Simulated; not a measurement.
# The 1T-MgF2 bilayer (AA) between two gates, part 3 of 3

How do the bands of the 1T-MgF2 bilayer (AA) follow a displacement field between two gates?

Plane-wave DFT, PBE-D3(BJ), built-in PAW.

So far, gap, the smaller of path and mesh (eV): step 3 (gated layer, displacement field 0, start network) 7.19; step 5 (displacement field -1.81 V/nm) 6.97; step 6 (displacement field 3.62 V/nm) 6.55; step 7 (displacement field -3.62 V/nm) 6.55; step 8 (displacement field 5.43 V/nm) 6.05.

## 10. The same run with other settings

This step: plane-wave DFT, PBE-D3(BJ), built-in PAW.

A run with a changed input: it repeats the earlier run at 1.81 V/nm with kpoints.mp_grid.grid from [30, 30, 1] to [45, 45, 1] and scf.algorithm to density_mixing.

Input file input.yaml:

```yaml
crystal:
  lattice:
    - [3.0944337762, 0.0, 0.0]
    - [-1.5472168881, 2.6798582605, 0.0]
    - [0.0, 0.0, 42.6389842205]
  atoms:
    - { symbol: F, position: [0.6666666667, 0.3333333333, 0.4256668007] }
    - { symbol: Mg, position: [0.0, 0.0, 0.4478683586] }
    - { symbol: F, position: [0.3333333333, 0.6666666667, 0.4699591049] }
    - { symbol: F, position: [0.6666666667, 0.3333333333, 0.5300408951] }
    - { symbol: Mg, position: [0.0, 0.0, 0.5521316414] }
    - { symbol: F, position: [0.3333333333, 0.6666666667, 0.5743331993] }
  periodic: [true, true, false]
  symmetry: { detect: true }
kpoints:
  mp_grid: { grid: [45, 45, 1] }
  band_path:
    path: [[0, 0, 0], [0.5, 0, 0], [0.33333333, 0.33333333, 0], [0, 0, 0]]
    npoints: 16
hamiltonian:
  xc: pbe
  dispersion: d3bj
scf:
  occupations: { method: fermi_dirac, width: 0.02585 }
  convergence: { dr2_threshold: 1.0e-10 }
  algorithm: density_mixing
output:
  forces: true
  eigenvalues: true
  write_potential: true
  write_density: true
  volumetric_format: npy
external_charges:
  - { charge: 0, barrier: 10, axis: 3, height: 27.989, sigma: 0.25 }
  - { charge: -0.008293, axis: 3, height: 29.489, sigma: 0.5 }
  - { charge: 0, barrier: 10, axis: 3, height: 14.65, sigma: 0.25 }
  - { charge: 0.008293, axis: 3, height: 13.15, sigma: 0.5 }
```

The run is started by

```
> dft run input.yaml --threads 4 --pin off --max-ram 6144MiB --backend cpu --events-out ev --progress --plain --runs-dir out
```

Numbers of over 12 decimals in the logs are rounded to 6 here.

The log of the run:

```text
[...]
Crystal: 6 atoms, lattice volume = 353.590 Å³
Basis set: ecut = 420 eV, 6887 PW (Γ), exchange–correlation on 48×48×576 points (8 copies of the dense FFT grid, shifted against one another)
Bands: 30, of which v1, the nominal top of the filled ones, is band 24 counted from 1 (23 counted from 0)
Symmetry: 6 space group operations
k-points: 192 of 2025 (time reversal used)
[...]
SCF iter   1: F=—  HF=-7093.702311 eV  |F-HF|=—  |Δ(HF+E_count)|=         —  Δρ=5.33e-2  dr2=8.93e0  ethr=3.10e-3  ⟨swp⟩=22.4  Hψ=55690  notcnv=0
[...]
SCF iter  12: F=-7091.063856 eV  HF=-7091.063856 eV  |F-HF|=3.00e-11  |Δ(HF+E_count)|=  2.18e-11  Δρ=1.21e-7  dr2=2.10e-11  ethr=1.00e-12  ⟨swp⟩=9.8  Hψ=42437  notcnv=0
SCF 1 converged in 12 iterations: F = -7091.063856 eV  dr2 = 2.10e-11
[...]
SCF converged after 12 iterations
Free energy (F): -7091.063856 eV
[...]
Internal energy: -7091.063856 eV  (E = F + TS)
E sigma→0 (E₀):  -7091.063856 eV
Fermi energy:    -6.001135 eV
[...]
--- Forces (eV/Å), atoms and charges each counted from 1 ---
  atom   1  F     -0.00000000    -0.00000000    -0.07947788
  atom   2  Mg     0.00000000    -0.00000000     0.16046991
  atom   3  F     -0.00000000     0.00000000    -0.07952615
  atom   4  F     -0.00000000    -0.00000000    -0.08026851
  atom   5  Mg     0.00000000    -0.00000000     0.15871094
  atom   6  F     -0.00000000     0.00000000    -0.07981686
  external charge   1     0.00000000     0.00000000     0.00031128
  external charge   2     0.00000000     0.00000000    -0.00075083
  external charge   3     0.00000000     0.00000000    -0.00040191
  external charge   4     0.00000000     0.00000000     0.00074986
  max |Σ_I F_I| component, the external charges' with the atoms': 1.42e-7 eV/Å
--- Band table (eV; the first three rows and the last of 192) ---
  k-point 0: bands = [... 20 lower, -10.3236, -9.9474, -9.9474, -9.6987, -2.5716, -1.6816, -0.3740, 0.8680, ... 2 higher]
  k-point 1: bands = [... 20 lower, -10.3110, -9.9554, -9.9483, -9.6933, -2.5536, -1.6659, -0.3634, 0.8793, ... 2 higher]
  k-point 2: bands = [... 20 lower, -10.2811, -9.9780, -9.9511, -9.6786, -2.5001, -1.6192, -0.3316, 0.9129, ... 2 higher]
  k-point 191: bands = [... 20 lower, -10.3284, -10.2617, -9.8660, -9.7760, 3.3236, 3.9598, 4.0591, 4.2835, ... 2 higher]
```

Run time: 60 s. Hardware: 4 threads of Intel Xeon Platinum 8375C at 2.90GHz (Ice Lake), shared host; peak memory 1.7 GiB; 4 min of CPU time.

This step gave:

```
gap on the k-mesh                                                                   : 6.970 eV
gap along the path                                                                  : 6.971 eV
smallest direct gap along the path                                                  : 7.127 eV
gap, the smaller of path and mesh                                                   : 6.970 eV
potential beyond the upper barrier and gate, less the barrier, from the Fermi level : 7.111 eV
```

Electronic bands along the path, in eV, zero at the Fermi level of the run, which the smearing sets inside the gap:

```csv
point,band 21,band 22,band 23,band 24,band 25,band 26,band 27,band 28
Γ,-4.32,-3.95,-3.95,-3.70,3.43,4.32,5.63,6.87
halfway,-4.39,-4.05,-3.99,-3.55,5.28,5.98,6.88,8.15
M,-4.31,-4.15,-4.04,-3.82,8.55,8.69,9.04,9.39
halfway,-4.39,-4.23,-3.95,-3.77,8.94,9.12,9.45,9.77
K,-4.33,-4.26,-3.86,-3.77,9.32,9.96,10.06,10.28
halfway,-4.31,-4.16,-3.97,-3.55,5.80,6.46,7.29,8.55
Γ,-4.32,-3.95,-3.95,-3.70,3.43,4.32,5.63,6.87
```

Force by atom:

```csv
atom,x (eV/Å),y (eV/Å),z (eV/Å),size
F1,0.000,0.000,-0.079,0.079
Mg2,0.000,0.000,0.160,0.160
F3,0.000,0.000,-0.080,0.080
F4,0.000,0.000,-0.080,0.080
Mg5,0.000,0.000,0.159,0.159
F6,0.000,0.000,-0.080,0.080
```

```csv
quantity,this run,earlier run,difference
gap along the path (eV),6.971,6.971,1.0e-6
smallest direct gap along the path (eV),7.127,7.127,1.0e-6
gap on the k-mesh (eV),6.970,6.970,5.9e-7
"potential beyond the upper barrier and gate, less the barrier, from the Fermi level (eV)",7.111,7.111,-9.3e-5
```

Nothing in the table moves by 0.01 in its unit.

## 11. The same run with other settings: scf.lower_state_search = "off"

Another changed input: it repeats the earlier run at 1.81 V/nm with scf.lower_state_search to off.

Edit input.yaml of step 10 so:

```diff
@@ -15,3 +15,3 @@
 kpoints:
-  mp_grid: { grid: [45, 45, 1] }
+  mp_grid: { grid: [30, 30, 1] }
   band_path:
@@ -25,3 +25,3 @@
   convergence: { dr2_threshold: 1.0e-10 }
-  algorithm: density_mixing
+  lower_state_search: "off"
 output:
```

The log of the run:

```text
[...]
Crystal: 6 atoms, lattice volume = 353.590 Å³
Basis set: ecut = 420 eV, 6887 PW (Γ), exchange–correlation on 48×48×576 points (8 copies of the dense FFT grid, shifted against one another)
Bands: 30, of which v1, the nominal top of the filled ones, is band 24 counted from 1 (23 counted from 0)
Symmetry: 6 space group operations
k-points: 91 of 900 (time reversal used)
[...]
SCF iter   1: F=—  HF=-7093.702349 eV  |F-HF|=—  |Δ(HF+E_count)|=         —  Δρ=5.33e-2  dr2=8.93e0  ethr=3.10e-3  ⟨swp⟩=22.1  Hψ=26222  notcnv=0
[...]
SCF iter  12: F=-7091.063878 eV  HF=-7091.063878 eV  |F-HF|=1.87e-10  |Δ(HF+E_count)|=  3.70e-10  Δρ=1.42e-7  dr2=2.95e-11  ethr=1.00e-12  ⟨swp⟩=9.8  Hψ=20136  notcnv=0
SCF 1 converged in 12 iterations: F = -7091.063878 eV  dr2 = 2.95e-11
[...]
SCF converged after 12 iterations
Free energy (F): -7091.063878 eV
[...]
Internal energy: -7091.063878 eV  (E = F + TS)
E sigma→0 (E₀):  -7091.063878 eV
Fermi energy:    -6.001155 eV
[...]
--- Forces (eV/Å), atoms and charges each counted from 1 ---
  atom   1  F     -0.00000000    -0.00000000    -0.07947788
  atom   2  Mg     0.00000000    -0.00000000     0.16047000
  atom   3  F     -0.00000000     0.00000000    -0.07952791
  atom   4  F     -0.00000000    -0.00000000    -0.08026701
  atom   5  Mg     0.00000000    -0.00000000     0.15871109
  atom   6  F     -0.00000000     0.00000000    -0.07981668
  external charge   1     0.00000000     0.00000000     0.00031128
  external charge   2     0.00000000     0.00000000    -0.00075083
  external charge   3     0.00000000     0.00000000    -0.00040190
  external charge   4     0.00000000     0.00000000     0.00074986
  max |Σ_I F_I| component, the external charges' with the atoms': 1.40e-8 eV/Å
--- Band table (eV; the first three rows and the last of 91) ---
  k-point 0: bands = [... 20 lower, -10.3236, -9.9474, -9.9474, -9.6987, -2.5715, -1.6816, -0.3740, 0.8680, ... 2 higher]
  k-point 1: bands = [... 20 lower, -10.2974, -9.9651, -9.9495, -9.6869, -2.5312, -1.6464, -0.3501, 0.8933, ... 2 higher]
  k-point 2: bands = [... 20 lower, -10.2462, -10.0111, -9.9557, -9.6578, -2.4125, -1.5425, -0.2789, 0.9685, ... 2 higher]
  k-point 90: bands = [... 20 lower, -10.3284, -10.2617, -9.8660, -9.7760, 3.3236, 3.9598, 4.0591, 4.2835, ... 2 higher]
```

Wall time 30 s (4 threads); peak memory 1.1 GiB; 2 min of CPU time.

The electronic bands at the labelled points (eV, zero at the Fermi level of the run, which the smearing sets inside the gap):

```csv
point,band 21,band 22,band 23,band 24,band 25,band 26,band 27,band 28
Γ,-4.32,-3.95,-3.95,-3.70,3.43,4.32,5.63,6.87
halfway,-4.39,-4.05,-3.99,-3.55,5.28,5.98,6.88,8.15
M,-4.31,-4.15,-4.04,-3.82,8.55,8.69,9.04,9.39
halfway,-4.39,-4.23,-3.95,-3.77,8.94,9.12,9.45,9.77
K,-4.33,-4.26,-3.86,-3.77,9.32,9.96,10.06,10.28
halfway,-4.31,-4.16,-3.97,-3.55,5.80,6.46,7.29,8.55
Γ,-4.32,-3.95,-3.95,-3.70,3.43,4.32,5.63,6.87
```

Force by atom:

```csv
atom,x (eV/Å),y (eV/Å),z (eV/Å),size
F1,0.000,0.000,-0.079,0.079
Mg2,0.000,0.000,0.160,0.160
F3,0.000,0.000,-0.080,0.080
F4,0.000,0.000,-0.080,0.080
Mg5,0.000,0.000,0.159,0.159
F6,0.000,0.000,-0.080,0.080
```

```csv
quantity,this run,earlier run,difference
gap along the path (eV),6.971,6.971,0
smallest direct gap along the path (eV),7.127,7.127,0
gap on the k-mesh (eV),6.970,6.970,0
"potential beyond the upper barrier and gate, less the barrier, from the Fermi level (eV)",7.111,7.111,0
```

Nothing in the table moves by 0.01 in its unit.

## 12. Summary of results

```json
{
  "gap with uncharged gates": "7.19 eV",
  "electrostatic distance between the gates": "12.3 Å",
  "geometric distance between the gates": "16.3 Å",
  "gap at 5.43 V/nm": "6.05 eV"
}
```

**Reading.** The gap goes from 7.19 to 6.05 eV at 5.4 V/nm. The layers screen the field: the voltage is that of a vacuum gap 4.1 Å narrower than the real distance. The gates are charged sheets behind model barriers, not atoms. Gaps are the smaller of those on the path and on the mesh; band edges between these points would make them smaller still.

[Logs are printed without paths, hosts, clocks, repeated set-up lines and the standing remarks that a program may print on its own settings, such as how far it seeks lower states.]

[Hosts, paths, dates, database ids (printed as entryN), source tags and the programs' standing remarks are cut or masked in the printed files.]

[Maps of the electrostatic potential energy from the program leave out the sawtooth potential of an applied field or a dipole correction, so their vacuum need not be flat; planar profiles and work functions include it.]
